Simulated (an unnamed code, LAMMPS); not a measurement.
# A frame of liquid Si from 1770 K, run at 300 K (115 atoms) in motion, part 2 of 3

How do the atoms of a frame of liquid Si from 1770 K, run at 300 K (115 atoms) move, and what local order do they keep?

unnamed code; Kohn-Sham DFT, PBE, PAW (set soft_2), plane waves.

The cell: 115 Si. The starting topology of bonds comes from the classical model. The cell was made at 1770 K but the dynamics is set to 300 K: the trajectory isn't one at 1770 K. Only the Γ point is sampled, in a cell whose shortest periodic width is 13 Å.

So far. Step 3 (Single point at the start): Neighbours are counted within 3.02 Å (Si-Si).

## Step 4: Dynamics started at 300 K

A Langevin thermostat couples each atom to a heat bath, at the price of damped dynamics. The time step is 2.0 fs.

Contents of input.yaml:

```yaml
crystal:
  lattice:
    - [12.779, 0.0, 0.0]
    - [0.0, 12.779, 0.0]
    - [0.0, 0.0, 12.779]
  atoms:
    [... the 115 atom lines of step 3 ...]
kpoints:
  mp_grid: { grid: [1, 1, 1] }
hamiltonian:
  xc: pbe
scf:
  occupations: { method: fermi_dirac, width: 0.025 }
output:
  forces: true
md:
  timestep: 2.0
  n_steps: 126
  ensemble: nvt_langevin
  temperature: 300
  initial_velocities: maxwell_boltzmann
  seed: 3448
```

Run with:

```
dft run input.yaml --threads 4 --pin off --max-ram 8192MiB --backend cpu --events-out ev --progress --plain --runs-dir out
```

Numbers of over 12 decimals in the logs are rounded to 6 here.

The log of the run:

```text
Warning: md: disabling space-group detection — thermal motion breaks the input geometry's symmetry, so no spatial operation reduces the k-mesh or symmetrises the density; time reversal is kept, so that k and −k are solved as one point where they differ and the mesh holds both, and exact exchange and, on two spinor components, a DFT+U term hold to it where the run has them: [...]
[...]
Crystal: 115 atoms, lattice volume = 2086.847 Å³
Basis set: ecut = 420 eV, 40651 PW (Γ), exchange–correlation on 180×180×180 points (8 copies of the dense FFT grid, shifted against one another)
Bands: 345, of which v1, the nominal top of the filled ones, is band 230 counted from 1 (229 counted from 0)
Symmetry: 1 space group operations
k-points: 1
[...]
SCF iter   1: F=—  HF=-73059.152712 eV  |F-HF|=—  |Δ(HF+E_count)|=         —  Δρ=4.41e-3  dr2=1.41e0  ethr=1.77e-3  ⟨swp⟩=6.0  Hψ=1616  notcnv=0  defer=42
[...]
SCF iter   9: F=-73058.972041 eV  HF=-73058.972041 eV  |F-HF|=3.23e-9  |Δ(HF+E_count)|=   1.38e-7  Δρ=7.29e-7  dr2=3.89e-8  ethr=2.17e-11  ⟨swp⟩=4.0  Hψ=1041  notcnv=0
SCF 1 converged in 9 iterations: F = -73058.972041 eV  dr2 = 3.89e-8
[...]
md step     0: t =     0.00 fs  T =   297.4 K  F+E_penalty+E_count = -73058.97204142 eV  E_kin = 4.420692 eV  (9 SCF iters)
[... from here on, the SCF cycles and remarks between the steps are left out ...]
md step     1: t =     2.00 fs  T =   302.9 K  F+E_penalty+E_count = -73059.12226004 eV  E_kin = 4.502315 eV  (7 SCF iters)
md step     2: t =     4.00 fs  T =   334.0 K  F+E_penalty+E_count = -73059.44507104 eV  E_kin = 4.965298 eV  (7 SCF iters)
md step     3: t =     6.00 fs  T =   363.7 K  F+E_penalty+E_count = -73059.88367601 eV  E_kin = 5.407054 eV  (7 SCF iters)
md step     4: t =     8.00 fs  T =   389.1 K  F+E_penalty+E_count = -73060.39185307 eV  E_kin = 5.784596 eV  (7 SCF iters)
md step     5: t =    10.00 fs  T =   420.5 K  F+E_penalty+E_count = -73060.94638794 eV  E_kin = 6.250791 eV  (5 SCF iters)
md step     6: t =    12.00 fs  T =   456.6 K  F+E_penalty+E_count = -73061.52853372 eV  E_kin = 6.787320 eV  (5 SCF iters)
md step     7: t =    14.00 fs  T =   485.4 K  F+E_penalty+E_count = -73062.10575547 eV  E_kin = 7.215964 eV  (5 SCF iters)
md step     8: t =    16.00 fs  T =   508.9 K  F+E_penalty+E_count = -73062.63666535 eV  E_kin = 7.564965 eV  (5 SCF iters)
md step     9: t =    18.00 fs  T =   525.1 K  F+E_penalty+E_count = -73063.09911087 eV  E_kin = 7.805226 eV  (5 SCF iters)
md step    10: t =    20.00 fs  T =   532.1 K  F+E_penalty+E_count = -73063.48208040 eV  E_kin = 7.910044 eV  (7 SCF iters)
md step    11: t =    22.00 fs  T =   545.4 K  F+E_penalty+E_count = -73063.78718981 eV  E_kin = 8.106970 eV  (5 SCF iters)
md step    12: t =    24.00 fs  T =   557.7 K  F+E_penalty+E_count = -73064.03262115 eV  E_kin = 8.290479 eV  (5 SCF iters)
md step    13: t =    26.00 fs  T =   554.5 K  F+E_penalty+E_count = -73064.20595893 eV  E_kin = 8.243308 eV  (5 SCF iters)
md step    14: t =    28.00 fs  T =   553.0 K  F+E_penalty+E_count = -73064.29927704 eV  E_kin = 8.219912 eV  (7 SCF iters)
md step    15: t =    30.00 fs  T =   549.5 K  F+E_penalty+E_count = -73064.32410409 eV  E_kin = 8.168109 eV  (6 SCF iters)
md step    16: t =    32.00 fs  T =   522.0 K  F+E_penalty+E_count = -73064.29840777 eV  E_kin = 7.758954 eV  (6 SCF iters)
md step    17: t =    34.00 fs  T =   511.5 K  F+E_penalty+E_count = -73064.23846314 eV  E_kin = 7.603687 eV  (6 SCF iters)
md step    18: t =    36.00 fs  T =   492.5 K  F+E_penalty+E_count = -73064.17174467 eV  E_kin = 7.320849 eV  (7 SCF iters)
md step    19: t =    38.00 fs  T =   480.1 K  F+E_penalty+E_count = -73064.12200322 eV  E_kin = 7.136659 eV  (6 SCF iters)
md step    20: t =    40.00 fs  T =   478.2 K  F+E_penalty+E_count = -73064.08979331 eV  E_kin = 7.108180 eV  (7 SCF iters)
md step    21: t =    42.00 fs  T =   468.5 K  F+E_penalty+E_count = -73064.08012206 eV  E_kin = 6.964316 eV  (5 SCF iters)
md step    22: t =    44.00 fs  T =   461.6 K  F+E_penalty+E_count = -73064.09304110 eV  E_kin = 6.861135 eV  (5 SCF iters)
md step    23: t =    46.00 fs  T =   455.3 K  F+E_penalty+E_count = -73064.12907859 eV  E_kin = 6.767947 eV  (5 SCF iters)
[...]
md step   119: t =   238.00 fs  T =   393.5 K  F+E_penalty+E_count = -73071.61142067 eV  E_kin = 5.848825 eV  (5 SCF iters)
md step   120: t =   240.00 fs  T =   383.6 K  F+E_penalty+E_count = -73071.66803497 eV  E_kin = 5.701978 eV  (6 SCF iters)
md step   121: t =   242.00 fs  T =   385.0 K  F+E_penalty+E_count = -73071.74122944 eV  E_kin = 5.722830 eV  (5 SCF iters)
md step   122: t =   244.00 fs  T =   394.0 K  F+E_penalty+E_count = -73071.83143105 eV  E_kin = 5.856965 eV  (5 SCF iters)
md step   123: t =   246.00 fs  T =   399.1 K  F+E_penalty+E_count = -73071.92240937 eV  E_kin = 5.933277 eV  (5 SCF iters)
md step   124: t =   248.00 fs  T =   398.2 K  F+E_penalty+E_count = -73071.99333065 eV  E_kin = 5.918492 eV  (5 SCF iters)
md step   125: t =   250.00 fs  T =   401.2 K  F+E_penalty+E_count = -73072.05392372 eV  E_kin = 5.964459 eV  (4 SCF iters)
md step   126: t =   252.00 fs  T =   396.5 K  F+E_penalty+E_count = -73072.10668783 eV  E_kin = 5.894251 eV  (6 SCF iters)
SCF converged after 6 iterations
Free energy (F): -73072.106688 eV
[...]
Internal energy: -73072.070560 eV  (E = F + TS)
E sigma→0 (E₀):  -73072.088624 eV
Entropy (-TS):   -0.036128 eV (-0.314 meV/atom)
Fermi energy:    7.539344 eV
[...]
--- Forces (eV/Å), atoms counted from 1 ---
  atom   1  Si    -0.23578732    -0.32309162    -0.25503147
  atom   2  Si    -0.05291503     0.54440286    -0.61871343
  atom   3  Si     0.72989431    -0.50752356     0.00787791
  atom   4  Si     0.18713131    -0.62768595    -0.29845674
  atom   5  Si     0.04591440    -0.46210313    -0.65766571
  atom   6  Si     0.32794528    -0.12269192    -0.75041428
  atom   7  Si     0.06370679     0.09998967    -0.21801487
  atom   8  Si    -0.72569368    -0.14928669     0.26277923
  atom   9  Si     0.81884901     0.42235331     0.37355095
  atom  10  Si    -0.98748256     0.72399290     0.04336908
  atom  11  Si    -0.39865142     0.22120149    -0.28992607
  atom  12  Si     0.33325658     0.05963272     0.20498306
  atom  13  Si    -0.27041557     0.45709437    -0.30569778
  atom  14  Si    -0.01632394    -0.39448897     0.37815706
[...]
atom 114  Si     0.19679996    -0.75034092     0.34736262
  atom 115  Si    -0.18592789     0.31327869    -0.09695562
  max |Σ_I F_I| component: 2.12e-5 eV/Å
--- MD trajectory: 126 steps, t = 0.0 → 252.0 fs ---
  final state: T = 396.5 K   F+E_penalty+E_count = -73072.10668783 eV   E_kin = 5.894251 eV
```

It took 27 min on 4 threads of Arm Neoverse V1, shared host; peak memory 2.4 GiB; 1.8 h of CPU time.

The program notes that it switched symmetry off.

The trajectory, sampled:

```csv
time (fs),T (K),potential (meV/atom)
0.0,297,0.0
16.0,509,-31.9
34.0,512,-45.8
50.0,448,-46.6
68.0,538,-62.5
84.0,533,-69.8
100.0,510,-72.5
118.0,507,-85.2
134.0,504,-92.2
152.0,486,-96.5
168.0,480,-106.3
184.0,404,-101.6
202.0,381,-105.3
218.0,442,-112.3
236.0,393,-109.6
252.0,397,-114.2
```

Mean square displacement from the first frame to the last: Si 0.45 Å².

The mean square displacement, Si by time lag:

time lag (fs), mean square displacement, Si (Å²) and a bar:
```
      2.0      0.000 
      6.0      0.001 
     12.0      0.006 #
     16.0      0.010 #
     22.0      0.018 ##
     26.0      0.024 ###
     32.0      0.035 ####
     38.0      0.046 ######
     42.0      0.053 #######
     48.0      0.065 ########
     52.0      0.073 #########
     58.0      0.084 ###########
     64.0      0.096 ############
     68.0      0.103 #############
     74.0      0.115 ###############
     78.0      0.123 ################
     84.0      0.136 ##################
     88.0      0.144 ###################
     94.0      0.158 ####################
    100.0      0.171 ######################
    104.0      0.180 #######################
    110.0      0.194 #########################
    114.0      0.204 ##########################
    120.0      0.218 ############################
    126.0      0.232 ##############################
```

Over the second half of 252 fs the temperature averages 437 K, falling from about 484 to 407 K (means over the first and last quarter of that half). The atoms reach a mean square displacement of 0.45 Å² at the end; the farthest move is 1.19 Å. The mean temperature of 437 K lies well off the 300 K of the input, so the thermostat hasn't yet brought the run to equilibrium. The count of bonds goes from 325 in the first frame to 305 in the last, by one set of cutoffs: 66 pairs passed out of them and 46 came within. The run spans 0.25 ps, too short for its means to be equilibrium values.

## Step 5: Local order late in the run

The g(r) is a mean over the second half; what follows it is taken at the last frame.

Bonds before and after, by the cutoffs listed below:

```csv
pair,bonds before,bonds after,mean before (Å),mean after (Å),spread before (Å),spread after (Å)
Si-Si,325,305,2.570,2.541,0.198,0.183
```

Density 2.57 g/cm³, 18.15 Å³ an atom.

Mean of 14 frames. Pair distribution function in bins of 0.1 Å:

```csv
r (Å),total
2.15,0.00
2.25,0.46
2.35,2.81
2.45,3.37
2.55,2.17
2.65,1.20
2.75,0.79
2.85,0.79
2.95,0.68
3.05,0.75
3.15,0.67
3.25,0.80
3.35,0.89
3.45,0.96
3.55,1.02
3.65,1.21
3.75,1.25
3.85,1.29
3.95,1.29
4.05,1.32
4.15,1.15
4.25,0.94
4.35,0.93
4.45,0.94
4.55,0.84
4.65,0.70
4.75,0.75
4.85,0.78
4.95,0.83
5.05,0.88
5.15,0.93
5.25,1.02
5.35,1.02
5.45,1.06
5.55,1.12
5.65,1.20
5.75,1.27
5.85,1.16
5.95,1.08
6.05,1.03
6.15,0.96
6.25,0.94
6.35,0.88
```

Bonds by pair of elements; cutoffs follow the first minimum of g(r), held within bounds set by covalent radii, and pairs that aren't listed don't count as bonded:

```csv
pair A-B,cutoff (Å),bonds,mean length (Å),spread (Å),shortest (Å),B about A,A about B
Si-Si,2.98,305,2.54,0.183,2.26,5.30,5.30
```

How many atoms have how many bonded neighbours:

```csv
element,mean,4,5,6,7,8
Si,5.30,25,48,26,14,2
```

Bond angles, per cent of each kind in bins of 5°:

```csv
angle (°),Si-Si-Si
45–50,0.3
50–55,3.1
55–60,3.7
60–65,2.5
65–70,3.1
70–75,4.7
75–80,5.6
80–85,5.4
85–90,6.6
90–95,7.4
95–100,8.2
100–105,6.6
105–110,5.8
110–115,5.8
115–120,5.8
120–125,5.0
125–130,3.0
130–135,3.0
135–140,2.8
140–145,2.5
145–150,2.3
150–155,1.6
155–160,1.5
160–165,1.3
165–170,1.2
170–175,0.9
175–180,0.2
```

Bond angles (no mean is given where the spread exceeds 20°):

```csv
angle,count,mean (°),spread (°)
Si-Si-Si,1370,-,-
```

Bond length by coordination (bonds to H left out):

```csv
element,coordination,atoms,mean bond length (Å)
Si,4,25,2.42
Si,5,48,2.52
Si,6,26,2.59
Si,7,14,2.63
Si,8,2,2.68
```

The first peak of g(r) lies near 2.4 Å. Counting bonds as in the table, 42 % of Si atoms have 5 bonded neighbours. Bonds at Si atoms with 4 neighbours average 2.42 Å, against 2.63 Å at those with 7.

(Part 2 of 3 ends here.)

[Logs are printed without paths, hosts, clocks, repeated set-up lines and the standing remarks that a program may print on its own settings, such as how far it seeks lower states.]

[Hosts, paths, dates, database ids (printed as entryN), source tags and the programs' standing remarks are cut or masked in the printed files.]
